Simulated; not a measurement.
# Interface layers in Mo/SiC/Mo

The clean Mo/SiC/Mo junction against two with a changed interface. Both electrodes are Mo bcc(001); the barrier is SiC zinc blende(001) (Si and Si faces). In the first transport cell, after relaxation, the nearest pair of electrode and barrier is Mo–Si at 2.65 Å, at a slant, at the lower face and Mo–Si at 2.65 Å, at a slant, at the upper one. Added layers are forced onto the same net, whatever their own spacing. All share a net of side 3.15 Å, which strains the lower electrode by +0.0 % and the barrier by +1.7 %, against typed lattice constants near PBE's. The first steps treat the bulk electrodes alone.

Calculated with an electronic-structure code; PBE DFT, plane waves, PAW files, in the first sound run; inputs show where later runs differ.

### 1. Set-up

It takes space group Im-3m (No. 229, cubic). Conventional cell: a = 3.150 Å, b = 3.150 Å, c = 3.150 Å, α = 90.00°, β = 90.00°, γ = 90.00°. Nearest to Mo lie 8 Mo at 2.73 Å.

### 2. Layer spacing of the electrode

The electrode is held to the junction's net and relaxed along the normal; its spacing is used for the ideal lead layers.

input.yaml reads:

```yaml
crystal:
  lattice:
    - [3.15, 0.0, 0.0]
    - [0.0, 3.15, 0.0]
    - [0.0, 0.0, 3.15]
  atoms:
    - { symbol: Mo, position: [0.0, 0.0, 0.0] }
    - { symbol: Mo, position: [0.5, 0.5, 0.5] }
kpoints:
  mp_grid: { grid: [10, 10, 10] }
scf:
  occupations: { method: fermi_dirac, width: 0.1 }
  max_iter: 150
hamiltonian:
  xc: pbe
relax:
  f_tol: 0.01
  max_steps: 40
  cell: { fix: [a, b, angles] }
```

Run with:

```console
> dft run input.yaml --threads 4 --pin off --max-ram 12288MiB --backend cpu --events-out ev --progress --plain --runs-dir out
```

Numbers of over 12 decimals in the logs are rounded to 6 here.

The program printed:

```text
Warning: crystal.symmetry: narrowed to the stabiliser of the fixed cell quantities (relax.cell.fix) — unitary ops 96 → 32. The narrowing is safe, since a smaller group never makes results wrong: the run goes on under it, on as many k-points as the starting group would need, or more. Excluded: 64 operations that would move a fixed cell quantity at a test strain (relax.cell.fix fixes a, b, alpha, beta, gamma). The cell can leave their symmetry as it relaxes.
Engine: dft, aarch64-unknown-linux-gnu
Pseudopotentials: kind: paw
Pseudopotential: Mo, paw, valence charge 14, recommended cutoff 420 eV (normal), Mo.paw
Functional definition: PBE
  parameter kappa = 0.804
  parameter beta = 0.066725
  exchange = pbe_x(kappa = kappa, mu = beta*pi^2/3)
  correlation = pbe_c(beta = beta)
Crystal: 2 atoms, lattice volume = 31.256 Å³
Basis set: ecut = 420 eV, 619 PW (Γ), exchange–correlation on 48×48×48 points (8 copies of the dense FFT grid, shifted against one another)
Bands: 18, of which v1, the nominal top of the filled ones, is band 14 counted from 1 (13 counted from 0)
Symmetry: 32 space group operations
k-points: 126 of 1000
Non-local potential: Mo, projectors of the file, l = 0: 3, l = 1: 2, l = 2: 2, l = 3: 1
PAW form: soft (Blöchl's): semilocal exchange-correlation on the pseudo side does not see the compensation charge
PAW one-centre angular grid: Mo, 590 points (default); XC on 64 Gauss nodes
Initial density: superposition of atomic densities (neutral atoms: chi_scale 0, normalization atom), corrected by the library's trained network
Initial wavefunctions: pseudopotential atomic-orbital guess
Functional: x = pbe(κ = 0.804, μ = 0.219515), c = pbe(β = 0.066725)
SCF iter   1: F=—  HF=-9912.065036 eV  |F-HF|=—  |Δ(HF+E_count)|=         —  Δρ=2.60e-3  dr2=9.10e-4  ethr=1.77e-3  ⟨swp⟩=5.2  Hψ=10044  notcnv=0
preconditioner: auto → none  [metal: Δε(μ)=0.076 eV  Ē_g=4.627 eV  σ=0.100 eV  W_gap=0.19  n_scr=6 (ndim 8)  ℏωp=23.0 eV  f_vac=0.000  D(μ)=1.24/eV (n_scr^D=6)  sad-step TF]
SCF iter   2: F=—  HF=-9912.065050 eV  |F-HF|=—  |Δ(HF+E_count)|=   1.47e-5  Δρ=1.57e-3  dr2=3.43e-4  ethr=3.25e-6  ⟨swp⟩=2.1  Hψ=4261  notcnv=0
SCF iter   3: F=—  HF=-9912.065083 eV  |F-HF|=—  |Δ(HF+E_count)|=   3.23e-5  Δρ=3.74e-4  dr2=3.27e-5  ethr=1.22e-6  ⟨swp⟩=1.6  Hψ=3013  notcnv=0
SCF iter   4: F=—  HF=-9912.065074 eV  |F-HF|=—  |Δ(HF+E_count)|=   8.88e-6  Δρ=1.47e-4  dr2=2.47e-6  ethr=1.17e-7  ⟨swp⟩=2.7  Hψ=3966  notcnv=0
SCF iter   5: F=—  HF=-9912.065075 eV  |F-HF|=—  |Δ(HF+E_count)|=   8.94e-7  Δρ=4.45e-5  dr2=3.93e-7  ethr=8.82e-9  ⟨swp⟩=2.0  Hψ=4055  notcnv=0
SCF iter   6: F=-9912.065075 eV  HF=-9912.065075 eV  |F-HF|=3.38e-8  |Δ(HF+E_count)|=   1.54e-7  Δρ=1.50e-5  dr2=3.93e-8  ethr=3.57e-10  ⟨swp⟩=4.0  Hψ=7840  notcnv=0
SCF 1 converged in 6 iterations: F = -9912.065075 eV  dr2 = 3.93e-8
  greatest PAW one-centre occupation: 0.998 electrons in one spin orbital (limit 2), on the Mo atom at site 1 (counted from 0), in its partial waves of l = 0
relax step   1: F+E_penalty+E_count = -9912.06507451 eV  Δ(F+E_penalty+E_count) = +0.000e0 eV  max|allowed force component| = 2.416e-30 eV/Å  Δτ_max = 0.0000 Å  P = +2.545 GPa  Ω = 31.256 Å³  fix = [a, b, alpha, beta, gamma]  reactions: a +2.545, b +2.545 GPa  (6 SCF iters, dr2 threshold 1.00e-7 eV, accepted)
Crystal: 2 atoms, lattice volume = 31.818 Å³
Initial density: handed on by an earlier stage of this run
Initial wavefunctions: those handed on with the density
iter 1 solved again at ethr=1.55e-6 eV; its pass at ethr=3.10e-3 eV (dr2=4.35e-4 eV) is discarded
SCF iter   1: F=—  HF=-9912.059291 eV  |F-HF|=—  |Δ(HF+E_count)|=         —  Δρ=2.13e-3  dr2=4.44e-4  ethr=1.55e-6  ⟨swp⟩=2.0  Hψ=14483  notcnv=0
preconditioner: auto → none  [metal: Δε(μ)=0.005 eV  Ē_g=4.528 eV  σ=0.100 eV  W_gap=0.01  n_scr=6 (ndim 8)  ℏωp=22.8 eV  f_vac=0.000  D(μ)=1.26/eV (n_scr^D=6)]
SCF iter   2: F=—  HF=-9912.059379 eV  |F-HF|=—  |Δ(HF+E_count)|=   8.71e-5  Δρ=1.07e-3  dr2=1.10e-4  ethr=1.55e-6  ⟨swp⟩=1.0  Hψ=2268  notcnv=0
SCF iter   3: F=—  HF=-9912.059417 eV  |F-HF|=—  |Δ(HF+E_count)|=   3.86e-5  Δρ=4.87e-5  dr2=5.77e-7  ethr=3.93e-7  ⟨swp⟩=1.0  Hψ=2268  notcnv=0
iter 4 did not close the SCF: its close was put off for the readings that it lacked (scf_convergence_deferred on its scf_iter line)
SCF iter   4: F=-9912.059417 eV  HF=-9912.059417 eV  |F-HF|=4.46e-9  |Δ(HF+E_count)|=   8.47e-8  Δρ=1.44e-5  dr2=1.52e-8  ethr=2.06e-9  ⟨swp⟩=2.0  Hψ=3971  notcnv=0
iter 5 did not close the SCF: its close was put off for the readings that it lacked (scf_convergence_deferred on its scf_iter line)
SCF iter   5: F=-9912.059417 eV  HF=-9912.059417 eV  |F-HF|=1.76e-10  |Δ(HF+E_count)|=   5.36e-9  Δρ=2.20e-6  dr2=4.53e-10  ethr=5.43e-11  ⟨swp⟩=2.3  Hψ=3084  notcnv=0
SCF iter   6: F=-9912.059417 eV  HF=-9912.059417 eV  |F-HF|=9.09e-12  |Δ(HF+E_count)|=  2.42e-10  Δρ=2.66e-7  dr2=8.60e-12  ethr=1.62e-12  ⟨swp⟩=1.0  Hψ=7048  notcnv=0
SCF 2 converged in 6 iterations: F = -9912.059417 eV  dr2 = 8.60e-12
relax step   2: F+E_penalty+E_count = -9912.05941710 eV  Δ(F+E_penalty+E_count) = +5.657e-3 eV  max|allowed force component| = 1.331e-30 eV/Å  Δτ_max = 0.0000 Å  P = -2.024 GPa  Ω = 31.818 Å³  energy of the carried Pulay correction = -1.674e-4 eV  fix = [a, b, alpha, beta, gamma]  (6 SCF iters, dr2 threshold 2.00e-7 eV, rejected (line search))
Crystal: 2 atoms, lattice volume = 31.433 Å³
iter 1 solved again at ethr=7.77e-7 eV; its pass at ethr=3.10e-3 eV (dr2=2.18e-4 eV) is discarded
SCF iter   1: F=—  HF=-9912.066307 eV  |F-HF|=—  |Δ(HF+E_count)|=         —  Δρ=1.46e-3  dr2=2.03e-4  ethr=7.77e-7  ⟨swp⟩=2.4  Hψ=14351  notcnv=0
preconditioner: auto → none  [metal: Δε(μ)=0.026 eV  Ē_g=4.595 eV  σ=0.100 eV  W_gap=0.06  n_scr=6 (ndim 8)  ℏωp=22.9 eV  f_vac=0.000  D(μ)=1.25/eV (n_scr^D=6)]
SCF iter   2: F=—  HF=-9912.066347 eV  |F-HF|=—  |Δ(HF+E_count)|=   3.99e-5  Δρ=7.28e-4  dr2=5.03e-5  ethr=7.24e-7  ⟨swp⟩=1.0  Hψ=2268  notcnv=0
SCF iter   3: F=—  HF=-9912.066368 eV  |F-HF|=—  |Δ(HF+E_count)|=   2.08e-5  Δρ=3.21e-5  dr2=2.43e-7  ethr=1.80e-7  ⟨swp⟩=1.0  Hψ=2268  notcnv=0
SCF iter   4: F=—  HF=-9912.066367 eV  |F-HF|=—  |Δ(HF+E_count)|=   1.37e-7  Δρ=1.05e-5  dr2=7.66e-9  ethr=8.67e-10  ⟨swp⟩=2.0  Hψ=3969  notcnv=0
SCF iter   5: F=—  HF=-9912.066367 eV  |F-HF|=—  |Δ(HF+E_count)|=   2.67e-9  Δρ=1.24e-6  dr2=1.80e-10  ethr=2.73e-11  ⟨swp⟩=2.4  Hψ=3598  notcnv=0
SCF iter   6: F=-9912.066367 eV  HF=-9912.066367 eV  |F-HF|=1.82e-12  |Δ(HF+E_count)|=  5.28e-11  Δρ=1.87e-7  dr2=4.10e-12  ethr=1.00e-12  ⟨swp⟩=5.0  Hψ=9748  notcnv=0
SCF 3 converged in 6 iterations: F = -9912.066367 eV  dr2 = 4.10e-12
relax step   3: F+E_penalty+E_count = -9912.06636741 eV  Δ(F+E_penalty+E_count) = -1.293e-3 eV  max|allowed force component| = 7.691e-30 eV/Å  Δτ_max = 0.0000 Å  P = +1.049 GPa  Ω = 31.433 Å³  energy of the carried Pulay correction = -5.318e-5 eV  fix = [a, b, alpha, beta, gamma]  reactions: a +1.623, b +1.623 GPa  (6 SCF iters, accepted)
[...]
relax step   4: F+E_penalty+E_count = -9912.06637161 eV  Δ(F+E_penalty+E_count) = -4.197e-6 eV  max|allowed force component| = 6.508e-30 eV/Å  Δτ_max = 0.0000 Å  P = +1.105 GPa  Ω = 31.427 Å³  energy of the carried Pulay correction = -5.116e-5 eV  fix = [a, b, alpha, beta, gamma]  reactions: a +1.658, b +1.658 GPa  (6 SCF iters, dr2 threshold 2.55e-8 eV, accepted)
Initial wavefunctions: pseudopotential atomic-orbital guess (no wavefunctions were taken with the density)
iter 1 solved again at ethr=4.34e-8 eV; its pass at ethr=3.10e-3 eV (dr2=1.22e-5 eV) is discarded
SCF iter   1: F=—  HF=-9912.066420 eV  |F-HF|=—  |Δ(HF+E_count)|=         —  Δρ=1.68e-5  dr2=1.27e-8  ethr=4.34e-8  ⟨swp⟩=3.0  Hψ=16381  notcnv=0
SCF iter   2: F=—  HF=-9912.066425 eV  |F-HF|=—  |Δ(HF+E_count)|=   5.40e-6  Δρ=7.68e-6  dr2=2.29e-9  ethr=4.54e-11  ⟨swp⟩=2.1  Hψ=3990  notcnv=0
SCF iter   3: F=—  HF=-9912.066425 eV  |F-HF|=—  |Δ(HF+E_count)|=   2.17e-9  Δρ=1.09e-6  dr2=8.98e-11  ethr=8.17e-12  ⟨swp⟩=2.6  Hψ=3793  notcnv=0
iter 4 did not close the SCF: its close was put off for the readings that it lacked (scf_convergence_deferred on its scf_iter line)
SCF iter   4: F=-9912.066425 eV  HF=-9912.066425 eV  |F-HF|=3.64e-12  |Δ(HF+E_count)|=  5.64e-11  Δρ=2.16e-7  dr2=2.86e-12  ethr=1.00e-12  ⟨swp⟩=2.0  Hψ=3989  notcnv=0
iter 5 did not close the SCF: its close was put off for the readings that it lacked (scf_convergence_deferred on its scf_iter line)
SCF iter   5: F=-9912.066425 eV  HF=-9912.066425 eV  |F-HF|=1.82e-12  |Δ(HF+E_count)|=  1.82e-12  Δρ=3.11e-8  dr2=9.55e-14  ethr=1.00e-12  ⟨swp⟩=1.0  Hψ=2268  notcnv=0
iter 6 did not close the SCF: its close was put off for the readings that it lacked (scf_convergence_deferred on its scf_iter line)
SCF iter   6: F=-9912.066425 eV  HF=-9912.066425 eV  |F-HF|=0.00e0  |Δ(HF+E_count)|=  5.46e-12  Δρ=2.75e-9  dr2=7.50e-16  ethr=1.00e-12  ⟨swp⟩=1.0  Hψ=2268  notcnv=0
iter 7 did not close the SCF: its close was put off for the readings that it lacked (scf_convergence_deferred on its scf_iter line)
SCF iter   7: F=-9912.066425 eV  HF=-9912.066425 eV  |F-HF|=3.64e-12  |Δ(HF+E_count)|=  3.64e-12  Δρ=5.29e-10  dr2=3.22e-17  ethr=1.00e-12  ⟨swp⟩=1.0  Hψ=2268  notcnv=0
SCF iter   8: F=-9912.066425 eV  HF=-9912.066425 eV  |F-HF|=1.82e-12  |Δ(HF+E_count)|=    0.00e0  Δρ=1.54e-10  dr2=2.40e-18  ethr=1.00e-12  ⟨swp⟩=1.0  Hψ=5040  notcnv=0
SCF 5 converged in 8 iterations: F = -9912.066425 eV  dr2 = 2.40e-18
relax step   5: F+E_penalty+E_count = -9912.06642542 eV  Δ(F+E_penalty+E_count) = -5.381e-5 eV  max|allowed force component| = 2.071e-30 eV/Å  Δτ_max = 0.0000 Å  P = +1.104 GPa  Ω = 31.427 Å³  fix = [a, b, alpha, beta, gamma]  reactions: a +1.657, b +1.657 GPa  stress off target by 2.79e-3 GPa on what of the cell is left free  SCF on the basis re-selected at this cell (its energy is not comparable with the rows above)  (8 SCF iters)
basis re-selected at this cell: Δ(F+E_penalty+E_count) = -5.381e-5 eV, ΔP = -0.001 GPa vs the last step (what re-selecting the basis moved, of the pressure what is left beyond the Pulay correction that the steps carried, after the strain that the cell walked since its last selection, with what the two solves' SCF thresholds leave and, on support functions, any second-order correction that the steps lacked; it is no m [...]
SCF converged after 8 iterations
Free energy (F): -9912.066425 eV
Harris-Foulkes:  -9912.066425 eV  (|F-HF|=1.82e-12)
Internal energy: -9912.024885 eV  (E = F + TS)
E sigma→0 (E₀):  -9912.045655 eV
Entropy (-TS):   -0.041541 eV (-20.770 meV/atom)
Fermi energy:    21.009118 eV
--- Per-component energies (eV) ---
  E_band       = -112.959528
  E_kinetic    = 881.733763
  E_local      = -1575.422800  (includes V_loc(G=0)·N_el)
  E_nonlocal   = 285.225483
  E_hartree    = 520.736811
  E_xc         = -367.123459
  E_vxc        = -458.216004  (∫ρ·V_xc dr)
  E_paw        = -6402.421859  (= ΣΔE_a)
  E_vpaw       = -287.753675  (= ΣTr[D̂ρ^β])
  E_aug_tail   = 0.000083  (compensation charges beyond the density's cutoff)
  E_ewald      = -3254.752907
  E_smearing   = -0.041541  (= −TS)
  E_closure    = 0.000000  (closes the sum)
  Σ components = -9912.066425   (vs F -9912.066425, Δ=0.00e0)
--- Forces (eV/Å), atoms counted from 1 ---
  atom   1  Mo     0.00000000    -0.00000000     0.00000000
  atom   2  Mo     0.00000000    -0.00000000     0.00000000
  max |Σ_I F_I| component: 4.00e-29 eV/Å
--- Stress (GPa, compression-positive) ---
        1.656934      -0.000000       0.000000
       -0.000000       1.656934      -0.000000
        0.000000      -0.000000      -0.002792
  P = ⅓ Tr σ = 1.1037 GPa (11.037 kbar)
--- Band table (eV; the first three rows and the last of 126) ---
  k-point 0: bands = [... 10 lower, 15.5922, 19.6078, 19.6078, 19.6697, 22.5917, 22.6714, 24.9173, 24.9364]
  k-point 1: bands = [... 10 lower, 15.7657, 19.5979, 19.5979, 19.7655, 22.3027, 22.7679, 24.3479, 24.3479]
  k-point 2: bands = [... 10 lower, 16.2718, 19.5989, 19.5989, 20.0495, 21.5366, 23.0369, 23.1951, 23.1951]
  k-point 125: bands = [... 10 lower, 18.3803, 18.3803, 18.3803, 18.3803, 23.3840, 23.3840, 23.4277, 23.4277]
--- Relaxed structure (4 steps of the walk, 3 accepted, 1 SCFs on fresh bases) ---
  F+E_penalty+E_count = -9912.06642542 eV   max|allowed force component| = 2.071e-30 eV/Å   (the final SCF, on the basis selected at the relaxed cell)
  cell:  # Å, volume = 31.4267 Å³
    - [3.15, 0, 0.0]
    - [0, 3.15, 0.0]
    - [0.0, 0.0, 3.167215]
  atoms:
    - { symbol: Mo, position: [0.0, 0.0, 0.0] }
    - { symbol: Mo, position: [0.5, 0.5, 0.500000] }
```

Elapsed: 5.3 s, on 4 threads of Arm Neoverse V1, shared host; peak memory 0.37 GiB.

The steps of the relaxation:

```
step  energy less that of the first step (eV)  largest force component (eV/Å)  pressure (GPa)  volume (Å³)
   1                                   0.0000                          0.0000            2.54        31.26
   2                                   0.0057                          0.0000           -2.02        31.82
   3                                  -0.0013                          0.0000            1.05        31.43
   4                                  -0.0013                          0.0000            1.10        31.43
  5*                                  -0.0014                          0.0000            1.10        31.43
```

Relaxation steps marked * repeat the geometry before them on a plane-wave basis chosen anew for their cell, so energy and pressure can jump there. Relaxation step 2 was tried and not accepted.

```
     cell as run  before  after  change
           a (Å)   3.150  3.150  +0.0 %
           b (Å)   3.150  3.150  +0.0 %
           c (Å)   3.150  3.167  +0.5 %
volume (Å³/atom)   15.63  15.71  +0.5 %
```

The relaxed structure:

```xyz
2
Lattice="3.1500 0.0000 0.0000 0.0000 3.1500 0.0000 0.0000 0.0000 3.1672" Properties=species:S:1:pos:R:3 pbc="T T T"
Mo    0.0000    0.0000    0.0000
Mo    1.5750    1.5750    1.5836
```

Numbers from this step:

- free energy: -9912.0664 eV
- Fermi energy: 21.01 eV
- pressure: 1.104 GPa

The cell grew by 0.5 % in volume.

(Continued in part 2 of 6.)

[Logs are printed without paths, hosts, clocks, repeated set-up lines and the standing remarks that a program may print on its own settings, such as how far it seeks lower states.]

[Hosts, paths, dates, database ids (printed as entryN), source tags and the programs' standing remarks are cut or masked in the printed files.]
